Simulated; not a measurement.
# Stretching the Cr chain started as a zigzag, part 2 of 4

Wanted: energy, moment and open channels of the Cr chain started as a zigzag from 12 % compression to 30 % stretch.

DFT PBE, plane waves, PAW; relaxation of a chain's period (the session's first sound run).

So far, absolute moment (μB): step 2 (relaxation of atoms and period) 10.1.

In doubt: warnings of the run leave room for a lower electronic state, so energies may not be the lowest and differences between runs may mislead.

### 3. At a strained period, period over the relaxed period 0.88, k-mesh 1×1×18

This step: DFT PBE, plane waves, PAW; relaxation at a fixed period.

The period is set to 0.88 times the relaxed one and the atoms relax within it: the two rows can move towards or away from each other, so bond angles take up part of the strain.

The input, input.yaml:

```yaml
crystal:
  lattice:
    - [9.0, 0.0, 0.0]
    - [0.0, 7.5, 0.0]
    - [0.0, 0.0, 4.6578547783]
  atoms:
    - { symbol: Cr, position: [0.45345501, 0.5, 0.0], spin: 4.19 }
    - { symbol: Cr, position: [0.54654499, 0.5, 0.5], spin: 4.19 }
magnetization:
  spin_polarized: true
kpoints:
  mp_grid: { grid: [1, 1, 18] }
scf:
  occupations: { method: fermi_dirac, width: 0.05 }
hamiltonian:
  xc: pbe
relax:
  max_steps: 40
```

The run is started by

```bash
$ dft run input.yaml --threads 4 --pin off --max-ram 8192MiB --backend cpu --events-out ev --progress --plain --runs-dir out
```

Numbers of over 12 decimals in the logs are rounded to 6 here.

The log of the run:

```text
[...]
Crystal: 2 atoms, lattice volume = 314.405 Å³
Basis set: ecut = 420 eV, 6133 PW (Γ), exchange–correlation on 128×108×64 points (8 copies of the dense FFT grid, shifted against one another)
Bands: 23, of which v1, the nominal top of the filled ones, is band 14 counted from 1 (13 counted from 0)
Symmetry: 8 space group operations
[...]
k-points: 10 of 18
[...]
Starting moments: Σ|m| = 8.38 μB on 2 of 2 sites
[...]
SCF iter   9: F=-6748.289061 eV  HF=-6748.289061 eV  |F-HF|=5.70e-9  |Δ(HF+E_count)|=   3.65e-7  Δρ=3.09e-6 (↑3.09e-6 ↓2.04e-6)  dr2=1.24e-8  dr2_m=1.53e-8  M=10.012 μB ∫|m|=10.013 μB  ethr=6.18e-10  ⟨swp⟩=1.8  Hψ=1295  notcnv=0
SCF 1 converged in 9 iterations: F = -6748.289061 eV  dr2 = 1.24e-8
[...]
relax step   1: F+E_penalty+E_count = -6748.28906065 eV  Δ(F+E_penalty+E_count) = +0.000e0 eV  max|allowed force component| = 9.586e-1 eV/Å  Δτ_max = 0.0000 Å  (9 SCF iters, dr2 threshold 2.50e-6 eV, accepted)
[...]
SCF iter   6: F=-6748.539235 eV  HF=-6748.539232 eV  |F-HF|=3.27e-6  |Δ(HF+E_count)|=   6.05e-5  Δρ=3.83e-5 (↑3.83e-5 ↓2.10e-5)  dr2=1.95e-6  dr2_m=2.25e-6  M=10.030 μB ∫|m|=10.032 μB  ethr=1.04e-7  ⟨swp⟩=4.0  Hψ=1105  notcnv=0
SCF 2 converged in 6 iterations: F = -6748.539235 eV  dr2 = 1.95e-6
relax step   2: F+E_penalty+E_count = -6748.53923491 eV  Δ(F+E_penalty+E_count) = -2.502e-1 eV  max|allowed force component| = 4.143e-1 eV/Å  Δτ_max = 0.1788 Å  (6 SCF iters, dr2 threshold 5.74e-5 eV, accepted)
SCF iter   1: F=—  HF=-6748.477129 eV  |F-HF|=—  |Δ(HF+E_count)|=         —  Δρ=6.67e-3 (↑6.67e-3 ↓6.51e-3)  dr2=3.84e-2  dr2_m=1.18e-1  M=10.091 μB ∫|m|=10.093 μB  β_m=0.30  ethr=1.20e-3  ⟨swp⟩=5.0  Hψ=1757  notcnv=0  defer=14
[...]
SCF iter   7: F=-6748.591104 eV  HF=-6748.591095 eV  |F-HF|=9.06e-6  |Δ(HF+E_count)|=   9.89e-5  Δρ=3.73e-6 (↑3.73e-6 ↓2.94e-6)  dr2=3.06e-7  dr2_m=1.13e-8  M=10.080 μB ∫|m|=10.082 μB  ethr=1.44e-8  ⟨swp⟩=1.5  Hψ=1390  notcnv=0
SCF 3 converged in 7 iterations: F = -6748.591104 eV  dr2 = 3.06e-7
relax step   3: F+E_penalty+E_count = -6748.59110398 eV  Δ(F+E_penalty+E_count) = -5.187e-2 eV  max|allowed force component| = 8.099e-2 eV/Å  Δτ_max = 0.1601 Å  (7 SCF iters, dr2 threshold 1.07e-5 eV, accepted)
[...]
relax step   4: F+E_penalty+E_count = -6748.59320398 eV  Δ(F+E_penalty+E_count) = -2.100e-3 eV  max|allowed force component| = 2.193e-2 eV/Å  Δτ_max = 0.0351 Å  (7 SCF iters, dr2 threshold 4.10e-7 eV, accepted)
SCF iter   1: F=—  HF=-6748.593182 eV  |F-HF|=—  |Δ(HF+E_count)|=         —  Δρ=2.89e-4 (↑2.82e-4 ↓2.89e-4)  dr2=4.39e-5  dr2_m=2.26e-4  M=10.071 μB ∫|m|=10.072 μB  β_m=0.65  ethr=1.49e-6  ⟨swp⟩=2.7  Hψ=1222  notcnv=0  defer=16
[...]
SCF iter   5: F=-6748.593365 eV  HF=-6748.593364 eV  |F-HF|=2.08e-7  |Δ(HF+E_count)|=   2.10e-6  Δρ=2.30e-6 (↑2.30e-6 ↓7.87e-7)  dr2=3.82e-8  dr2_m=3.80e-9  M=10.072 μB ∫|m|=10.073 μB  ethr=3.57e-10  ⟨swp⟩=2.2  Hψ=1506  notcnv=0
SCF 5 converged in 5 iterations: F = -6748.593365 eV  dr2 = 3.82e-8
relax step   5: F+E_penalty+E_count = -6748.59336451 eV  Δ(F+E_penalty+E_count) = -1.605e-4 eV  max|allowed force component| = 1.055e-3 eV/Å  Δτ_max = 0.0070 Å  (5 SCF iters, accepted)
[...]
SCF converged after 5 iterations
Magnetization: 10.0716 μB (19.0358 up, 8.9642 down)
Absolute magnetization: 10.0729 μB (∫|ρ↑−ρ↓|)
[...]
Per-site moments (μB) at R_I (Å): [(4.206915, 1.133753), (4.206915, 1.133753)]
Free energy (F): -6748.593365 eV
[...]
Internal energy: -6748.582942 eV  (E = F + TS)
E sigma→0 (E₀):  -6748.588153 eV
Entropy (-TS):   -0.010423 eV (-5.211 meV/atom)
Fermi energy:    -1.438594 eV
[...]
--- Forces (eV/Å), atoms counted from 1 ---
  atom   1  Cr    -0.00105455    -0.00000000     0.00000000
  atom   2  Cr     0.00105455     0.00000000    -0.00000000
  max |Σ_I F_I| component: 0.00e0 eV/Å
--- Relaxed structure (5 steps of the walk, 5 accepted, 0 SCFs on fresh bases) ---
  F+E_penalty+E_count = -6748.59336451 eV   max|allowed force component| = 1.055e-3 eV/Å
  atoms:
    - { symbol: Cr, position: [0.418913, 0.500000, 3.704916434397987e-18] }
    - { symbol: Cr, position: [0.581087, 0.500000, 0.500000] }
```

The job ended after 9.2 s (4 threads of Arm Neoverse V2, shared host; peak memory 0.61 GiB).

Step by step:

```
step  energy less that of the first step (eV)  largest force component (eV/Å)
   1                                   0.0000                          0.9586
   2                                  -0.2502                          0.4143
   3                                  -0.3020                          0.0810
   4                                  -0.3041                          0.0219
   5                                  -0.3043                          0.0011
```

Forces are held to the 8 operations that the run works with; a distortion that breaks them can't arise in this run.

The atoms that moved most (Å):

```
atom      dx     dy     dz  length
 Cr1  -0.311  0.000  0.000   0.311
 Cr2   0.311  0.000  0.000   0.311
```

Final coordinates:

```xyz
2
Lattice="9.0000 0.0000 0.0000 0.0000 7.5000 0.0000 0.0000 0.0000 4.6579" Properties=species:S:1:pos:R:3
Cr    3.7702    3.7500    0.0000
Cr    5.2298    3.7500    2.3289
```

This step gave:

- energy at zero smearing: -6748.5882 eV
- total moment: 10.07 μB
- absolute moment: 10.07 μB

The relaxation ends 152 meV an atom lower, with a largest force component of 0.0011 eV/Å.

### 4. At a set period, period over the relaxed period 0.88, k-mesh 1×1×18

This step: DFT PBE, plane waves, PAW; channels and complex bands of a perfect chain.

The period is set to 0.88 times the relaxed one: the two rows can move towards or away from each other, so bond angles take up part of the strain.

input.yaml, the sections that differ from step 3:

```yaml
crystal:
  lattice:
    - [9.0, 0.0, 0.0]
    - [0.0, 7.5, 0.0]
    - [0.0, 0.0, 4.6578547783]
  atoms:
    - { symbol: Cr, position: [0.4189134763, 0.5, 0.0], spin: 4.21 }
    - { symbol: Cr, position: [0.5810865237, 0.5, 0.5], spin: 4.21 }
output:
  transmission:
    e_range: [-2, 2]
    de: 0.035
    kmesh: [1, 1]
    reduced_basis: true
    leads: [[0, 0]]
  stress: true
# magnetization, kpoints, scf, hamiltonian: as in step 3
# relax: removed
```

The log of the run:

```text
[...]
Crystal: 2 atoms, lattice volume = 314.405 Å³
Basis set: ecut = 420 eV, 6133 PW (Γ)
Bands: 23, of which v1, the nominal top of the filled ones, is band 14 counted from 1 (13 counted from 0)
Symmetry: 8 space group operations
[...]
k-points: 10 of 18
[...]
Starting moments: Σ|m| = 8.42 μB on 2 of 2 sites
[...]
SCF iter   9: F=-6748.593451 eV  HF=-6748.593451 eV  |F-HF|=1.56e-10  |Δ(HF+E_count)|=   6.81e-8  Δρ=3.01e-7 (↑3.01e-7 ↓2.89e-7)  dr2=6.88e-10  dr2_m=8.65e-11  M=10.072 μB ∫|m|=10.073 μB  ethr=9.07e-11  ⟨swp⟩=2.0  Hψ=1249  notcnv=0
SCF 1 converged in 9 iterations: F = -6748.593451 eV  dr2 = 6.88e-10
[...]
transmission: 12 of 72 steps passed
transmission: 18 of 72 steps passed
[...]
transmission: 72 of 72 steps passed
SCF converged after 9 iterations
an eigenvalue changed by more than its tolerance at an iteration that met the thresholds in force, so the SCF went on 1 time: the last check found none over its tolerance
Magnetization: 10.0716 μB (19.0358 up, 8.9642 down)
Absolute magnetization: 10.0729 μB (∫|ρ↑−ρ↓|, with the PAW one-centre terms)
[...]
Per-site moments (μB) at R_I (Å): [(4.206905, 1.133753), (4.206905, 1.133753)]
Free energy (F): -6748.593451 eV
[...]
Internal energy: -6748.583027 eV  (E = F + TS)
E sigma→0 (E₀):  -6748.588239 eV
Entropy (-TS):   -0.010424 eV (-5.212 meV/atom)
Fermi energy:    -1.438510 eV
[...]
--- Stress (GPa, compression-positive) ---
       -0.085528      -0.000000      -0.000000
       -0.000000      -0.189606       0.000000
       -0.000000       0.000000       0.393373
  P = ⅓ Tr σ = 0.0394 GPa (0.394 kbar)
--- Band table (eV; the first three rows and the last of 20) ---
  k-point 0 ↑: bands = [... 10 lower, -3.1783, -2.9400, -2.7257, -2.5690, -2.3616, -2.0701, -2.0552, -2.0028, ... 5 higher]
  k-point 1 ↑: bands = [... 10 lower, -3.1071, -2.9450, -2.7230, -2.5787, -2.3518, -2.1405, -2.0587, -1.9396, ... 5 higher]
  k-point 2 ↑: bands = [... 10 lower, -3.0159, -2.9581, -2.7162, -2.6064, -2.3246, -2.2384, -2.0692, -1.8621, ... 5 higher]
  k-point 9 ↓: bands = [... 10 lower, 0.0166, 0.0166, 0.3352, 0.3352, 1.1584, 1.1584, 1.5736, 1.5736, ... 5 higher]
--- Transmission ---
  basis      : 595 plane waves across, 6 finite elements along
  points     : 1, standing for a mesh of 1 x 1
  filling    : by the input's occupations and mesh, since the crystals that have channels conduct as metals do. If one of these is a semiconductor, that mesh has misplaced its level
  energies   : 115 from -2.000000 to 1.990000 eV about the Fermi level, 0.035000 eV apart; the leads are filled to 0.000000 eV, and channels, transmission and decay are at -0.005000 eV
  crystal 0  : Cr2, at the sites [0, 0], period 4.6579 Å: whole cells are its period
    offset         : up to 0.0000 Å between an atom of the period and one for which it stands
    filled         : 21.8 meV over the level at which it is neutral
    channels       : 1.000000e0 up, 1.000000e0 down
    conductance    : 1.1479e14 S/m² at 300 K; may be off by some 0.0 % by where its bands' edges are placed, 0.0 % from the distance to neutral
```

The job ended after 52 s (4 threads; peak memory 0.69 GiB; 3.1 min of CPU time).

In the SCF lines HF is the Harris–Foulkes energy and dr2 the Hartree energy of the density residual, in eV; the loop may stop once dr2 is under the threshold and the program's other checks hold. Hψ counts applications of the Hamiltonian.

This step gave:

| Quantity | Value |
| --- | --- |
| channels at the energy nearest the Fermi level, spin up | 1 |
| channels at the energy nearest the Fermi level, spin down | 1 |
| conductance of the lead as this run defines it | 1.000 G₀ |
| band gap | 0 eV |

Table of open channels of the lead by energy, zero at the Fermi level:

```
energy (eV)  spin up  spin down
     -2.000        1          0
     -1.895        1          0
     -1.790        1          0
     -1.685        1          1
     -1.615        1          1
     -1.510        3          1
     -1.405        2          1
     -1.300        4          1
     -1.195        1          1
     -1.090        0          1
     -0.985        2          1
     -0.915        3          1
     -0.810        3          1
     -0.705        3          1
     -0.600        1          1
     -0.495        2          1
     -0.390        2          1
     -0.285        1          1
     -0.215        1          1
     -0.110        1          1
     -0.005        1          1
      0.100        1          1
      0.205        1          1
      0.310        2          1
      0.415        2          1
      0.485        2          1
      0.590        2          1
      0.695        2          1
      0.800        0          1
      0.905        0          1
      1.010        0          2
      1.115        0          0
      1.185        3          0
      1.290        3          2
      1.395        3          2
      1.500        3          2
      1.605        3          2
      1.710        3          3
      1.815        3          3
      1.885        3          2
```

At the computed energy nearest the Fermi level there are 1 spin-up and 1 spin-down channels, and the thermal average gives 1.00 G₀.

### 5. At a strained period, period over the relaxed period 0.92, k-mesh 1×1×17

This step: DFT PBE, plane waves, PAW; relaxation at a fixed period.

The period is set to 0.92 times the relaxed one and the atoms relax within it: the two rows can move towards or away from each other, so bond angles take up part of the strain.

The cell differs from the one that the last finished run ended in (c 4.658 → 4.870 Å).

input.yaml, the sections that differ from step 4:

```yaml
crystal:
  lattice:
    - [9.0, 0.0, 0.0]
    - [0.0, 7.5, 0.0]
    - [0.0, 0.0, 4.86957545]
  atoms:
    - { symbol: Cr, position: [0.45345501, 0.5, 0.0], spin: 4.19 }
    - { symbol: Cr, position: [0.54654499, 0.5, 0.5], spin: 4.19 }
kpoints:
  mp_grid: { grid: [1, 1, 17] }
relax:
  max_steps: 40
# magnetization, scf, hamiltonian: as in step 4
# output: removed
```

The log of the run:

```text
[...]
Crystal: 2 atoms, lattice volume = 328.696 Å³
Basis set: ecut = 420 eV, 6395 PW (Γ), exchange–correlation on 128×108×72 points (8 copies of the dense FFT grid, shifted against one another)
Bands: 23, of which v1, the nominal top of the filled ones, is band 14 counted from 1 (13 counted from 0)
Symmetry: 8 space group operations
[...]
k-points: 9 of 17
[...]
--- Forces (eV/Å), atoms counted from 1 ---
  atom   1  Cr    -0.00497721     0.00000000     0.00000000
  atom   2  Cr     0.00497721     0.00000000     0.00000000
  max |Σ_I F_I| component: 0.00e0 eV/Å
--- Relaxed structure (4 steps of the walk, 4 accepted, 0 SCFs on fresh bases) ---
  F+E_penalty+E_count = -6748.63627808 eV   max|allowed force component| = 4.977e-3 eV/Å
  atoms:
    - { symbol: Cr, position: [0.432119, 0.5, 0.0] }
    - { symbol: Cr, position: [0.567881, 0.5, 0.500000] }
[key lines of the parts left out:]
SCF converged after 2 iterations
Magnetization: 10.0256 μB (19.0128 up, 8.9872 down)
Free energy (F): -6748.636278 eV
Fermi energy:    -1.674740 eV
```

Run time: 6.7 s. Hardware: 4 threads; peak memory 0.61 GiB; 25 s of CPU time.

Step by step:

```
step  energy less that of the first step (eV)  largest force component (eV/Å)
   1                                   0.0000                          0.5155
   2                                  -0.0989                          0.1001
   3                                  -0.1026                          0.0050
   4                                  -0.1026                          0.0050
```

The run keeps the 8 symmetry operations that it works with, so distortions that break them were not tested.

The atoms that moved most (Å):

```
atom      dx     dy     dz  length
 Cr1  -0.192  0.000  0.000   0.192
 Cr2   0.192  0.000  0.000   0.192
```

The relaxed structure:

```
Cr
1.0
     9.00000    0.00000    0.00000
     0.00000    7.50000    0.00000
     0.00000    0.00000    4.86958
Cr
2
Direct
  0.43212 0.50000 0.00000
  0.56788 0.50000 0.50000
```

The relaxation ends 51 meV an atom lower, with a largest force component of 0.0050 eV/Å.

### 6. At a set period, period over the relaxed period 0.92, k-mesh 1×1×17

This step: DFT PBE, plane waves, PAW; channels and complex bands of a perfect chain.

The period is set to 0.92 times the relaxed one: the two rows can move towards or away from each other, so bond angles take up part of the strain.

input.yaml, the sections that differ from step 5:

```yaml
crystal:
  lattice:
    - [9.0, 0.0, 0.0]
    - [0.0, 7.5, 0.0]
    - [0.0, 0.0, 4.86957545]
  atoms:
    - { symbol: Cr, position: [0.4321185382, 0.5, 0.0], spin: 4.16 }
    - { symbol: Cr, position: [0.5678814618, 0.5, 0.5], spin: 4.16 }
output:
  transmission:
    e_range: [-2, 2]
    de: 0.035
    kmesh: [1, 1]
    reduced_basis: true
    leads: [[0, 0]]
  stress: true
# magnetization, kpoints, scf, hamiltonian: as in step 5
# relax: removed
```

The log of the run:

```text
[...]
Crystal: 2 atoms, lattice volume = 328.696 Å³
Basis set: ecut = 420 eV, 6395 PW (Γ)
Bands: 23, of which v1, the nominal top of the filled ones, is band 14 counted from 1 (13 counted from 0)
Symmetry: 8 space group operations
[...]
k-points: 9 of 17
[...]
Starting moments: Σ|m| = 8.32 μB on 2 of 2 sites
[...]
--- Transmission ---
  basis      : 595 plane waves across, 6 finite elements along
  points     : 1, standing for a mesh of 1 x 1
[...]
crystal 0  : Cr2, at the sites [0, 0], period 4.8696 Å: whole cells are its period
[...]
filled         : 0.4 meV under the level at which it is neutral
    channels       : 1.000000e0 up, 1.000000e0 down
[...]
[key lines of the parts left out:]
SCF converged after 12 iterations
Magnetization: 10.0256 μB (19.0128 up, 8.9872 down)
Free energy (F): -6748.636341 eV
Fermi energy:    -1.674920 eV
P = ⅓ Tr σ = 0.0919 GPa (0.919 kbar)
```

The job ended after 49 s (4 threads; peak memory 0.67 GiB; 2.9 min of CPU time).

At the computed energy nearest the Fermi level there are 1 spin-up and 1 spin-down channels, and the thermal average gives 1.00 G₀.

### 7. Strain along the wire, period over the relaxed period 0.96, k-mesh 1×1×16

This step: DFT PBE, plane waves, PAW; relaxation at a fixed period.

The period is set to 0.96 times the relaxed one and the atoms relax within it: the two rows can move towards or away from each other, so bond angles take up part of the strain.

The cell differs from the one that the last finished run ended in (c 4.870 → 5.081 Å).

input.yaml, the sections that differ from step 6:

```yaml
crystal:
  lattice:
    - [9.0, 0.0, 0.0]
    - [0.0, 7.5, 0.0]
    - [0.0, 0.0, 5.0812961218]
  atoms:
    - { symbol: Cr, position: [0.45345501, 0.5, 0.0], spin: 4.19 }
    - { symbol: Cr, position: [0.54654499, 0.5, 0.5], spin: 4.19 }
kpoints:
  mp_grid: { grid: [1, 1, 16] }
relax:
  max_steps: 40
# magnetization, scf, hamiltonian: as in step 6
# output: removed
```

The log of the run:

```text
[...]
Crystal: 2 atoms, lattice volume = 342.987 Å³
Basis set: ecut = 420 eV, 6735 PW (Γ), exchange–correlation on 128×108×72 points (8 copies of the dense FFT grid, shifted against one another)
Bands: 23, of which v1, the nominal top of the filled ones, is band 14 counted from 1 (13 counted from 0)
Symmetry: 8 space group operations
[...]
k-points: 9 of 16
[...]
--- Forces (eV/Å), atoms counted from 1 ---
  atom   1  Cr    -0.00036023     0.00000000     0.00000000
  atom   2  Cr     0.00036023     0.00000000     0.00000000
  max |Σ_I F_I| component: 5.42e-20 eV/Å
--- Relaxed structure (3 steps of the walk, 3 accepted, 0 SCFs on fresh bases) ---
  F+E_penalty+E_count = -6748.67582125 eV   max|allowed force component| = 3.602e-4 eV/Å
  atoms:
    - { symbol: Cr, position: [0.443376, 0.5, 0.0] }
    - { symbol: Cr, position: [0.556624, 0.5, 0.500000] }
[key lines of the parts left out:]
SCF converged after 6 iterations
Magnetization: 10.1018 μB (19.0509 up, 8.9491 down)
Free energy (F): -6748.675821 eV
Fermi energy:    -1.869413 eV
```

It took 5.8 s on 4 threads; peak memory 0.62 GiB; 22 s of CPU time.

Step by step:

```
step  energy less that of the first step (eV)  largest force component (eV/Å)
   1                                   0.0000                          0.2074
   2                                  -0.0188                          0.0374
   3                                  -0.0194                          0.0004
```

The run keeps the 8 symmetry operations that it works with, so distortions that break them were not tested.

The atoms that moved most (Å):

```
atom      dx     dy     dz  length
 Cr1  -0.091  0.000  0.000   0.091
 Cr2   0.091  0.000  0.000   0.091
```

The relaxed structure:

```xyz
2
Lattice="9.0000 0.0000 0.0000 0.0000 7.5000 0.0000 0.0000 0.0000 5.0813" Properties=species:S:1:pos:R:3
Cr    3.9904    3.7500    0.0000
Cr    5.0096    3.7500    2.5406
```

The relaxation ends 9.7 meV an atom lower, with a largest force component of 3.6e-4 eV/Å.

[end of part 2 of 4]

[Logs are printed without paths, hosts, clocks, repeated set-up lines and the standing remarks that a program may print on its own settings, such as how far it seeks lower states.]

[Hosts, paths, dates, database ids (printed as entryN), source tags and the programs' standing remarks are cut or masked in the printed files.]
